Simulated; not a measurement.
# The potential step between two gates: graphene 3 layers, ABC

Two oppositely charged gates put a neutral stack in a displacement field D. The voltage between them is D/ε₀ times an electrical distance, shorter than the real one because the stack screens.

Set-up. Plane waves with PAW datasets (the program's set soft_2), PBE-D3(BJ); isolated slab, charged sheets 4.5 Å from the outer atoms behind model barriers, atoms held. Voltages count from the uncharged case.

```tsv
run	D/ε₀ (V/nm)	step in an electron's potential, upper less lower gate (eV)
run 1	−3.619	−2.988
run 2	−1.810	−1.492
run 3	0.000	0.000
run 4	1.810	1.492
run 5	3.619	2.988
run 6	5.428	?
```

Q: Estimate the withheld value from the rows shown.

A least-squares line through the 5 rows shown has slope 0.8254 and intercept 0.0000; no row lies more than 0.002 eV off it. The size of the slope, 0.825 nm, is the electrical distance; the sheets are 1.578 nm apart, and screening reaches beyond the outer atoms. At 5.428 it gives 0.8254 × 5.428 + 0.0000 = 4.480 eV, beyond the rows fitted. Rounding and scatter of the rows alone allow about ±0.003 eV there.

The run itself gives 4.451 eV: a miss of −0.029 eV, or 0.7 % of the value. Screening stays linear to within 1 % over this range.

**Limits.** The gates are model sheets, not atoms.

Wall times in the study that this comes from, which may hold more runs than are used here (PBE-D3(BJ), C, 6 atoms, cutoff 420 eV), all on 4 threads of Arm Neoverse V1, shared host:

| run | k-mesh | runs | wall time |
| --- | --- | --- | --- |
| cell relaxation | 18×18×1 | 1 | 11 s |
| SCF, bands and DOS | 66×66×1 | 3 | 68 to 88 s each |
| SCF and bands | 66×66×1 | 3 | 85 to 89 s each |

[Logs are printed without paths, hosts, clocks, repeated set-up lines and the standing remarks that a program may print on its own settings, such as how far it seeks lower states.]
